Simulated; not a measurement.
# ZrC (model cell, started as zinc blende): phonon inputs changed, part 2 of 3

Aim: a phonon run on ZrC (model cell, started as zinc blende) at the usual settings, then tests of other inputs against it.

DFT PBE, scalar-relativistic, plane waves, PAW.

So far, highest frequency on the path or at a solved wavevector (cm⁻¹): step 3 (the dispersion) 650.

The structure was built from a prototype and need not be the compound's stable phase.

### Step 4. Test: SCF threshold 1e-05 eV

The change under test: SCF threshold 1e-05 eV. Left out, the threshold of a response run is 1e-10 eV or tighter, since second derivatives need a tighter ground state than energies do; the typed value is looser. Against the base run the input also has a 2×2×2 q mesh, its own field response in place of the typed tensors and a cap on SCF iterations.

input.yaml

```yaml
crystal:
  lattice:
    - [0.0, 2.5452401236, 2.5452401236]
    - [2.5452401236, 0.0, 2.5452401236]
    - [2.5452401236, 2.5452401236, 0.0]
  atoms:
    - { symbol: Zr, position: [0.0, 0.0, 0.0] }
    - { symbol: C, position: [0.25, 0.25, 0.25] }
kpoints:
  mp_grid: { grid: [12, 12, 12] }
hamiltonian:
  xc: pbe
scf:
  occupations: { method: fixed }
  max_iter: 100
  convergence: { dr2_threshold: 1.0e-05 }
output:
  eigenvalues: true
phonons:
  method: dfpt
  dielectric: true
  rigid_motions: translations
  qmesh: [2, 2, 2]
  temperatures: { t_max: 1000, t_step: 50 }
  qpath:
    path:
      - [[0.0, 0.0, 0.0], [-0.5, -0.5, 0.0], [-0.375, -0.375, 0.25]]
      - [[-0.375, 0.0, 0.375], [0.0, 0.0, 0.0], [0.0, 0.0, 0.5], [-0.5, -0.25, 0.25], [-0.5, -0.5, 0.0]]
    npoints: 10
```

Run with:

```sh
dft run input.yaml --threads 4 --pin off --max-ram 7168MiB --backend cpu --events-out ev --progress --plain --runs-dir out
```

Numbers of over 12 decimals in the logs are rounded to 6 here.

What it wrote:

```text
[...]
Crystal: 2 atoms, lattice volume = 32.977 Å³
Basis set: ecut = 420 eV, 645 PW (Γ), exchange–correlation on 50×50×50 points (8 copies of the dense FFT grid, shifted against one another)
Bands: 12, of which v1, the nominal top of the filled ones, is band 8 counted from 1 (7 counted from 0)
Symmetry: 24 space group operations
k-points: 280 of 1728 (irreducible under 4 space group operations, time reversal used)
[...]
SCF iter   1: F=—  HF=-4435.271583 eV  |F-HF|=—  |Δ(HF+E_count)|=         —  Δρ=1.01e-2  dr2=5.42e-2  ethr=1.77e-3  ⟨swp⟩=4.0  Hψ=16069  notcnv=0  defer=367
[...]
SCF iter   6: F=-4435.260026 eV  HF=-4435.260026 eV  |F-HF|=6.39e-9  |Δ(HF+E_count)|=   1.91e-6  Δρ=1.79e-5  dr2=6.01e-8  ethr=3.59e-8  ⟨swp⟩=11.2  Hψ=25903  notcnv=0
SCF 1 converged in 6 iterations: F = -4435.260026 eV  dr2 = 6.01e-8
[...]
Bands: 9, of which v1, the nominal top of the filled ones, is band 8 counted from 1 (7 counted from 0)
k-points: 408
[...]
Eigensolver: Dense (408 Hₖ)
SCF iter   1: F=—  HF=-4435.259997 eV  |F-HF|=—  |Δ(HF+E_count)|=         —  Δρ=1.97e-4  dr2=2.27e-6  ethr=1.00e-1
[...]
SCF iter   4: F=-4435.260000 eV  HF=-4435.260000 eV  |F-HF|=2.63e-9  |Δ(HF+E_count)|=   1.60e-7  Δρ=5.91e-6  dr2=3.41e-9  ethr=4.15e-9
SCF 1 converged in 4 iterations: F = -4435.260000 eV  dr2 = 3.41e-9
[...]
SCF converged after 6 iterations
Free energy (F): -4435.260026 eV
[...]
Internal energy: -4435.260026 eV  (E = F + TS)
E sigma→0 (E₀):  -4435.260026 eV
Fermi energy:    10.706625 eV
[...]
--- Band table (eV; the first three rows and the last of 280) ---
  k-point 0: bands = [... 4 lower, 0.8569, 8.4215, 8.4215, 8.4215, 13.7618, 13.7618, 14.0472, 19.0842]
  k-point 1: bands = [... 4 lower, 0.9508, 8.3031, 8.4782, 8.4782, 13.6823, 13.6823, 14.3579, 18.9001]
  k-point 2: bands = [... 4 lower, 1.2030, 8.0712, 8.6250, 8.6250, 13.5405, 13.5405, 15.0784, 18.5349]
  k-point 279: bands = [... 4 lower, 2.5445, 8.0880, 9.3527, 10.6469, 11.2154, 13.7250, 15.2674, 16.4734]
[...]
ASR residual: 1.771e-2 → 0.000e0 eV/Å²; symmetrization residual: 1.643e-7 eV/Å²
  ASR residual per site (eV/Å²): 1.77e-2 5.59e-3
  Γ frequencies (cm⁻¹): 0.00 0.00 0.00 512.37 512.37 512.37
  ε∞ (high-frequency dielectric tensor):
       28.841346     0.000000     0.000000
        0.000000    28.841346    -0.000000
        0.000000    -0.000000    28.841346
  ε⁰ (static dielectric tensor: ions relaxed, cell fixed):
       39.324543    -0.000000     0.000000
       -0.000000    39.324543    -0.000000
        0.000000    -0.000000    39.324543
  ε⁰ − ε∞ (ionic part):
       10.483197    -0.000000    -0.000000
       -0.000000    10.483197     0.000000
       -0.000000     0.000000    10.483197
[...]
Born effective charges Z* (e; rows j = field, columns β = displacement):
    site 0:
         4.42441   -0.00000    0.00000
        -0.00000    4.42441    0.00000
        -0.00000    0.00000    4.42441
    site 1:
        -4.42441    0.00000   -0.00000
         0.00000   -4.42441   -0.00000
         0.00000   -0.00000   -4.42441
  Z* charge neutrality: 1.772e-4 e pre-enforcement
[...]
optical modes at Γ without the LO–TO term, one row a degenerate level:
      ω (cm⁻¹)  modes    IR ((D/Å)²/amu)
        512.37      3           127.6537
  optical modes at Γ + LO–TO along q̂ = [1.0000, 0.0000, 0.0000]:
      ω (cm⁻¹)  modes    IR ((D/Å)²/amu)
        512.37      2            85.1025
        598.28      1            42.5512
  optical modes at Γ + LO–TO along q̂ = [0.0000, 1.0000, 0.0000]:
      ω (cm⁻¹)  modes    IR ((D/Å)²/amu)
        512.37      2            85.1025
        598.28      1            42.5512
  optical modes at Γ + LO–TO along q̂ = [0.0000, 0.0000, 1.0000]:
      ω (cm⁻¹)  modes    IR ((D/Å)²/amu)
        512.37      2            85.1025
        598.28      1            42.5512
--- Phonons (arbitrary-q DFPT): 3 irreducible q on the 2×2×2 mesh ---
[...]
interpolated dispersion: 63 rows × 6 modes
[...]
```

It took 50 s on 4 threads of Arm Neoverse V1, shared host; peak memory 0.97 GiB; 3.1 min of CPU time.

This step gave:

```yaml
sum_rule_residual_before_enforcement: 0.01771 eV/Å²
miss_of_the_charge_sum_rule: 1.77e-4 e
estimated_error_of_the_dielectric_tensor: 0.1027
estimated_error_of_the_born_charges: 0.03377 e
mean_frequency: 346.7 cm⁻¹
debye_temperature_second_moment: 734 K
logarithmic_mean_frequency: 285.9 cm⁻¹
mean_high_frequency_dielectric_constant: 28.84
largest_born_charge_third_of_the_trace: 4.424 e
mean_static_dielectric_constant: 39.32
lowest_mode_on_the_q_mesh_acoustic_modes_at_gamma_apart: 101.0 cm⁻¹
zero_point_energy_per_atom: 64.48 meV
heat_capacity_at_300_k: 19.29 J/(mol atoms K)
vibrational_entropy_at_300_k: 20.31 J/(mol atoms K)
edges_of_the_widest_gap_between_branches_on_path_and_mesh: 255.3, 412.8 cm⁻¹
```

Frequencies (cm⁻¹) solved at each irreducible wavevector; negative means imaginary. Frequencies by wavevector, by row:

```csv
q in reciprocal lattice units,star,mode 1,mode 2,mode 3,mode 4,mode 5,mode 6
0 0 0,1,0,0,0,512.4,512.4,512.4
0 0 -0.5,4,101,101,251.9,502.2,502.2,631.3
0 -0.5 -0.5,3,173.8,173.8,255.3,412.8,412.8,650
```

Without the LO-TO term. Patterns of degenerate modes are one choice out of their space. The modes at Γ (shares of kinetic energy by element, %):

```csv
mode,frequency (cm⁻¹),symmetry,Zr %,C %
1,0.0,acoustic,88,12
2,0.0,acoustic,88,12
3,0.0,acoustic,88,12
4,512.4,T2,12,88
5,512.4,T2,12,88
6,512.4,T2,12,88
```

With SCF threshold 1e-05 eV the modes at Γ move by less than 0.1 cm⁻¹. The program converged the ground state far past the typed threshold, as a response run does, so the frequencies hardly move; the sum-rule residuals can still show it.

The log warns of the k mesh: “the force constants stand on the 12×12×12 k-mesh, whose period is 11.16 times the interband length at k = (0.1667, 0.4167, -0.3333), direct gap 0.677 eV, under 14: take them and everything formed from them as unconverged”.

### Step 5. Test: a typed displacement of 0.08 Å

The change under test: a typed displacement of 0.08 Å. A short step drowns in force noise and a long one picks up anharmonic terms. Against the base run the input also has finite displacements, to which this key belongs, in place of linear response, in a 2×2×2 supercell and no typed dielectric and Born tensors.

input.yaml, the sections that differ from step 4:

```yaml
scf:
  occupations: { method: fixed }
phonons:
  method: fd
  supercell: [2, 2, 2]
  temperatures: { t_max: 1000, t_step: 50 }
  qpath:
    path:
      - [[0.0, 0.0, 0.0], [-0.5, -0.5, 0.0], [-0.375, -0.375, 0.25]]
      - [[-0.375, 0.0, 0.375], [0.0, 0.0, 0.0], [0.0, 0.0, 0.5], [-0.5, -0.25, 0.25], [-0.5, -0.5, 0.0]]
    npoints: 10
  amplitude: 0.08
# crystal, kpoints, hamiltonian, output: as in step 4
```

What it wrote:

```text
[...]
Crystal: 16 atoms, lattice volume = 263.819 Å³
Basis set: ecut = 420 eV, 5065 PW (Γ), exchange–correlation on 100×100×100 points (8 copies of the dense FFT grid, shifted against one another)
Bands: 80, of which v1, the nominal top of the filled ones, is band 64 counted from 1 (63 counted from 0)
Symmetry: 192 space group operations
k-points: 16 of 216 (time reversal used)
[...]
SCF iter   1: F=—  HF=-35482.080208 eV  |F-HF|=—  |Δ(HF+E_count)|=         —  Δρ=6.42e-8  dr2=9.20e-12  ethr=7.81e-12  ⟨swp⟩=3.0  Hψ=3207  notcnv=0
[...]
SCF iter   2: F=-35482.080208 eV  HF=-35482.080208 eV  |F-HF|=7.28e-12  |Δ(HF+E_count)|=  7.28e-12  Δρ=3.36e-8  dr2=2.08e-12  ethr=1.00e-12  ⟨swp⟩=2.0  Hψ=2368  notcnv=0
SCF 1 converged in 2 iterations: F = -35482.080208 eV  dr2 = 2.08e-12
[...]
Crystal: 2 atoms, lattice volume = 32.977 Å³
Basis set: ecut = 420 eV, 645 PW (Γ), exchange–correlation on 50×50×50 points (8 copies of the dense FFT grid, shifted against one another)
Bands: 12, of which v1, the nominal top of the filled ones, is band 8 counted from 1 (7 counted from 0)
Symmetry: 24 space group operations
k-points: 280 of 1728 (irreducible under 4 space group operations, time reversal used)
[...]
iter 1 solved again at ethr=3.12e-8 eV; its pass at ethr=3.10e-3 eV (dr2=4.99e-6 eV) is discarded
SCF iter   1: F=—  HF=-4435.260026 eV  |F-HF|=—  |Δ(HF+E_count)|=         —  Δρ=7.26e-7  dr2=2.55e-10  ethr=3.12e-8  ⟨swp⟩=3.3  Hψ=24881  notcnv=0  defer=366
eigensolver tolerance schedule: the retry pair's looser diagonalisation over-reported the residual by 19613.75 of it (diagonalisation noise at 0.25 of the residual, at the tolerance the schedule requests for it); recorded, not acted on — ethr = c·dr2/N_el stays at c = 1.0e-1
[...]
SCF iter   2: F=—  HF=-4435.260026 eV  |F-HF|=—  |Δ(HF+E_count)|=   3.47e-7  Δρ=1.35e-6  dr2=9.13e-10  ethr=1.59e-12  ⟨swp⟩=3.0  Hψ=6742  notcnv=0  defer=264
[...]
SCF iter   4: F=-4435.260026 eV  HF=-4435.260026 eV  |F-HF|=2.91e-11  |Δ(HF+E_count)|=  2.09e-11  Δρ=2.69e-7  dr2=3.43e-11  ethr=1.00e-12  ⟨swp⟩=4.1  Hψ=10047  notcnv=0
SCF 2 converged in 4 iterations: F = -4435.260026 eV  dr2 = 3.43e-11
[...]
Bands: 9, of which v1, the nominal top of the filled ones, is band 8 counted from 1 (7 counted from 0)
k-points: 408
[...]
Eigensolver: Dense (408 Hₖ)
SCF iter   1: F=—  HF=-4435.260001 eV  |F-HF|=—  |Δ(HF+E_count)|=         —  Δρ=1.90e-4  dr2=2.07e-6  ethr=1.00e-1
[...]
SCF iter   4: F=-4435.260004 eV  HF=-4435.260004 eV  |F-HF|=2.68e-9  |Δ(HF+E_count)|=   1.76e-7  Δρ=6.07e-6  dr2=3.74e-9  ethr=3.53e-9
SCF 1 converged in 4 iterations: F = -4435.260004 eV  dr2 = 3.74e-9
[...]
Symmetry: 4 space group operations
k-points: 46 of 216 (time reversal used)
[...]
SCF iter  11: F=-35482.029417 eV  HF=-35482.029417 eV  |F-HF|=7.28e-12  |Δ(HF+E_count)|=  1.46e-11  Δρ=4.98e-8  dr2=1.07e-11  ethr=1.00e-12  ⟨swp⟩=4.0  Hψ=9773  notcnv=0
SCF 2 converged in 11 iterations: F = -35482.029417 eV  dr2 = 1.07e-11
[...]
SCF iter  11: F=-35482.043350 eV  HF=-35482.043350 eV  |F-HF|=1.46e-11  |Δ(HF+E_count)|=  7.28e-12  Δρ=4.13e-8  dr2=7.01e-12  ethr=1.00e-12  ⟨swp⟩=4.0  Hψ=10494  notcnv=0
SCF 3 converged in 11 iterations: F = -35482.043350 eV  dr2 = 7.01e-12
[...]
the harmonic batch is solved at displacements of 0.04 Å and a dr2 threshold of 1.0e-9 eV too, to whose constants those of the typed 0.08 Å and 1.0e-9 eV are held (scf.occupations.method, Limitations)
SCF iter   1: F=—  HF=-35482.080208 eV  |F-HF|=—  |Δ(HF+E_count)|=         —  Δρ=6.42e-8  dr2=9.20e-12  ethr=7.81e-12  ⟨swp⟩=3.0  Hψ=3207  notcnv=0
SCF iter   2: F=-35482.080208 eV  HF=-35482.080208 eV  |F-HF|=7.28e-12  |Δ(HF+E_count)|=  7.28e-12  Δρ=3.36e-8  dr2=2.08e-12  ethr=1.00e-12  ⟨swp⟩=2.0  Hψ=2368  notcnv=0
SCF 4 converged in 2 iterations: F = -35482.080208 eV  dr2 = 2.08e-12
[...]
SCF iter   9: F=-35482.067502 eV  HF=-35482.067502 eV  |F-HF|=3.64e-11  |Δ(HF+E_count)|=  1.09e-10  Δρ=1.45e-7  dr2=8.14e-11  ethr=1.00e-12  ⟨swp⟩=3.0  Hψ=14203  notcnv=0
SCF 5 converged in 9 iterations: F = -35482.067502 eV  dr2 = 8.14e-11
[...]
SCF iter   9: F=-35482.070987 eV  HF=-35482.070987 eV  |F-HF|=0.00e0  |Δ(HF+E_count)|=  2.69e-10  Δρ=1.09e-7  dr2=3.55e-11  ethr=1.00e-12  ⟨swp⟩=4.0  Hψ=12500  notcnv=0
SCF 6 converged in 9 iterations: F = -35482.070987 eV  dr2 = 3.55e-11
WARN: the harmonic batch is taken at displacements of 0.04 Å and a dr2 threshold of 1.0e-9 eV from here on, in place of the typed 0.08 Å and 1.0e-9 eV, a step that its levels, its solves or its constants may not bear out (scf.occupations.method, Limitations); of what is allowed (1 % of a squared frequency or a pattern's product, and what the solves leave) the two part by 1.86
[...]
SCF iter   1: F=—  HF=-35482.080208 eV  |F-HF|=—  |Δ(HF+E_count)|=         —  Δρ=6.42e-8  dr2=9.20e-12  ethr=7.81e-12  ⟨swp⟩=3.0  Hψ=3207  notcnv=0
SCF iter   2: F=-35482.080208 eV  HF=-35482.080208 eV  |F-HF|=7.28e-12  |Δ(HF+E_count)|=  7.28e-12  Δρ=3.36e-8  dr2=2.08e-12  ethr=1.00e-12  ⟨swp⟩=2.0  Hψ=2368  notcnv=0
SCF 7 converged in 2 iterations: F = -35482.080208 eV  dr2 = 2.08e-12
[...]
SCF iter   9: F=-35482.077031 eV  HF=-35482.077031 eV  |F-HF|=0.00e0  |Δ(HF+E_count)|=    0.00e0  Δρ=7.06e-8  dr2=1.95e-11  ethr=1.00e-12  ⟨swp⟩=4.0  Hψ=11223  notcnv=0
SCF 8 converged in 9 iterations: F = -35482.077031 eV  dr2 = 1.95e-11
[...]
SCF iter   9: F=-35482.077903 eV  HF=-35482.077903 eV  |F-HF|=0.00e0  |Δ(HF+E_count)|=  7.28e-11  Δρ=6.45e-8  dr2=1.35e-11  ethr=1.00e-12  ⟨swp⟩=4.0  Hψ=11096  notcnv=0
SCF 9 converged in 9 iterations: F = -35482.077903 eV  dr2 = 1.35e-11
the harmonic batch is taken at displacements of 0.02 Å and a dr2 threshold of 1.0e-9 eV from here on, in place of 0.04 Å and 1.0e-9 eV, a step that its levels, its solves or its constants may not bear out (scf.occupations.method, Limitations); of what is allowed (1 % of a squared frequency or a pattern's product, and what the solves leave) the two part by 0.45
SCF converged after 2 iterations
Free energy (F): -35482.080208 eV
[...]
Internal energy: -35482.080208 eV  (E = F + TS)
E sigma→0 (E₀):  -35482.080208 eV
Fermi energy:    10.706591 eV
[...]
--- Band table (eV; the first three rows and the last of 16) ---
  k-point 0: bands = [... 60 lower, 10.7066, 10.7066, 10.7066, 10.7066, 11.3418, 11.3418, 11.3418, 13.7618, ... 12 higher]
  k-point 1: bands = [... 60 lower, 10.5490, 10.5653, 10.5653, 10.5653, 11.3627, 11.3627, 11.3627, 13.6822, ... 12 higher]
  k-point 2: bands = [... 60 lower, 10.0366, 10.2069, 10.2069, 10.2069, 11.6707, 11.6707, 11.6707, 13.0980, ... 12 higher]
  k-point 15: bands = [... 60 lower, 9.8182, 9.8182, 10.5074, 10.5074, 11.4700, 11.4700, 12.2267, 12.2267, ... 12 higher]
--- Phonons: 2 displaced members + reference (amplitude 0.02 Å, Σ member SCF iterations 18) ---
  symmetry images taken by strict's conditions (phonons.symmetry_images: auto; settled by no image being taken that strict refuses)
  ASR residual: 7.100e-5 → 0.000e0 eV/Å²; symmetrization residual: 1.335e-4 eV/Å²
  largest component of a force at the reference: 1.3e-16 eV/Å
  ASR residual per site (eV/Å²): 7.10e-5 3.87e-5
  Γ frequencies (cm⁻¹): 0.00 0.00 0.00 512.33 512.33 512.33
  Unit cell's response to a homogeneous field: 3 representative field directions (Σ response iterations 12)
  ε∞ (high-frequency dielectric tensor):
       28.841795    -0.000000     0.000000
       -0.000000    28.841795    -0.000000
        0.000000    -0.000000    28.841795
  ε⁰ (static dielectric tensor): not given — the deck does not say what the cell's rigid motions are, and on a molecule in a box or a wire the rigid rotations would enter the sum over the modes at Γ. For a crystal or a slab, whose only rigid motions are the translations, set phonons.rigid_motions: translations.
  Born effective charges Z* (e; rows j = field, columns β = displacement):
    site 0:
         4.42446    0.00000    0.00000
        -0.00000    4.42446    0.00000
         0.00000    0.00000    4.42446
    site 1:
        -4.42446   -0.00000   -0.00000
         0.00000   -4.42446   -0.00000
        -0.00000   -0.00000   -4.42446
  Z* charge neutrality: 3.823e-4 e pre-enforcement
  solved inside a basis spanned on the 12×12×12 k-mesh, on 16×16×16 k-points transformed towards the longest dipole: ε∞ is read to err by 1.0e-1, Z* by 2.4e-2 e; Z* is corrected for what the basis lacks
  optical modes at Γ without the LO–TO term, one row a degenerate level:
      ω (cm⁻¹)  modes    IR ((D/Å)²/amu)
        512.33      3           127.6570
  optical modes at Γ + LO–TO along q̂ = [1.0000, 0.0000, 0.0000]:
      ω (cm⁻¹)  modes    IR ((D/Å)²/amu)
        512.33      2            85.1046
        598.25      1            42.5523
  optical modes at Γ + LO–TO along q̂ = [0.0000, 1.0000, 0.0000]:
      ω (cm⁻¹)  modes    IR ((D/Å)²/amu)
        512.33      2            85.1046
        598.25      1            42.5523
  optical modes at Γ + LO–TO along q̂ = [0.0000, 0.0000, 1.0000]:
      ω (cm⁻¹)  modes    IR ((D/Å)²/amu)
        512.33      2            85.1046
        598.25      1            42.5523
[...]
```

Elapsed: 2.8 min, on 4 threads; peak memory 1.5 GiB; 11 min of CPU time.

This step gave:

```
atoms in the supercell                                  : 16
sum-rule residual before enforcement                    : 7.10e-5 eV/Å²
miss of the charge sum rule                             : 3.82e-4 e
estimated error of the Born charges                     : 0.02423 e
highest frequency on the path or at a solved wavevector : 649.9 cm⁻¹
highest optical mode at the zone centre (no LO-TO term) : 512.3 cm⁻¹
lowest optical zone-centre mode                         : 512.3 cm⁻¹
largest Born charge (third of the trace)                : 4.425 e
top of the zone-centre spectrum with the field          : 598.2 cm⁻¹
heat capacity at 300 K                                  : 19.30 J/(mol atoms K)
```

Without the LO-TO term. Patterns of degenerate modes are one choice out of their space. The modes at Γ (shares of kinetic energy by element, %):

```csv
mode,frequency (cm⁻¹),symmetry,Zr %,C %
1,0.0,acoustic,88,12
2,0.0,acoustic,88,12
3,0.0,acoustic,88,12
4,512.3,T2,12,88
5,512.3,T2,12,88
6,512.3,T2,12,88
```

With finite displacements and a typed displacement of 0.08 Å in place of linear response, the modes at Γ move by less than 0.1 cm⁻¹. The program judged the typed step too long and went on with 0.02 Å, as its log says.

(Continued in part 3 of 3.)

[Logs are printed without paths, hosts, clocks, repeated set-up lines and the standing remarks that a program may print on its own settings, such as how far it seeks lower states.]

[Hosts, paths, dates, database ids (printed as entryN), source tags and the programs' standing remarks are cut or masked in the printed files.]
